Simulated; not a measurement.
Planning a run of the program on WSSe/WSSe (bilayer of trigonal-prismatic sheets). The input:

```yaml
crystal:
  lattice:
    - [3.2206150645, 0.0, 0.0]
    - [-1.6103075322, 2.7891344616, 0.0]
    - [0.0, 0.0, 42.0]
  atoms:
    - { symbol: W, position: [0.3333333333, 0.6666666667, 0.4291221731] }
    - { symbol: S, position: [0.6666666667, 0.3333333333, 0.465782049] }
    - { symbol: Se, position: [0.6666666667, 0.3333333333, 0.3882257129] }
    - { symbol: W, position: [0.0, 0.0, 0.5708609256] }
    - { symbol: S, position: [0.3333333333, 0.6666666667, 0.534226794] }
    - { symbol: Se, position: [0.3333333333, 0.6666666667, 0.6117742871] }
  periodic: [true, true, false]
kpoints:
  mp_grid: { grid: [9, 9, 1] }
  band_path:
    path:
      - [0, 0, 0]
      - [0.5, 0, 0]
      - [0.3333333333333, 0.3333333333333, 0]
      - [0, 0, 0]
    npoints: 10
hamiltonian:
  xc: pbe
  pseudopotentials: { kind: paw, paw: { folder: soft_1 } }
scf:
  occupations: { method: fermi_dirac, width: 0.02 }
  n_extra_bands: 6
output:
  eigenvalues: true
  forces: true
  stress: true
  write_density: true
  write_potential: true
  elf: true
  volumetric_format: npy
```

```sh
dft run input.yaml --threads 4 --pin off --max-ram 17510MiB --backend cpu --events-out ev --progress --plain --runs-dir out
```

Q: Estimate wall time and host memory on 4 threads of Arm Neoverse V1, shared host.

It took 15 s; on shared hardware allow 7.6 s to 30 s. Peak host memory was 0.90 GiB. The sizes that set the cost: 7485 plane waves a state, 12 irreducible k points and 12 SCF cycles.

[Paths, hosts, dates, memory and timing lines, banners, echoed tables and standing remarks are left out of the program output.]

[Logs are printed without paths, hosts, clocks, repeated set-up lines and the standing remarks that a program may print on its own settings, such as how far it seeks lower states.]

[Runs of the session that timed out or met a known fault of the program may be left out.]

[Cells called generated may have been cut or substituted from an entry of the Crystallography Open Database or the Materials Project.]

[Hosts, paths, dates, database ids (printed as entryN), source tags and the programs' standing remarks are cut or masked in the printed files.]
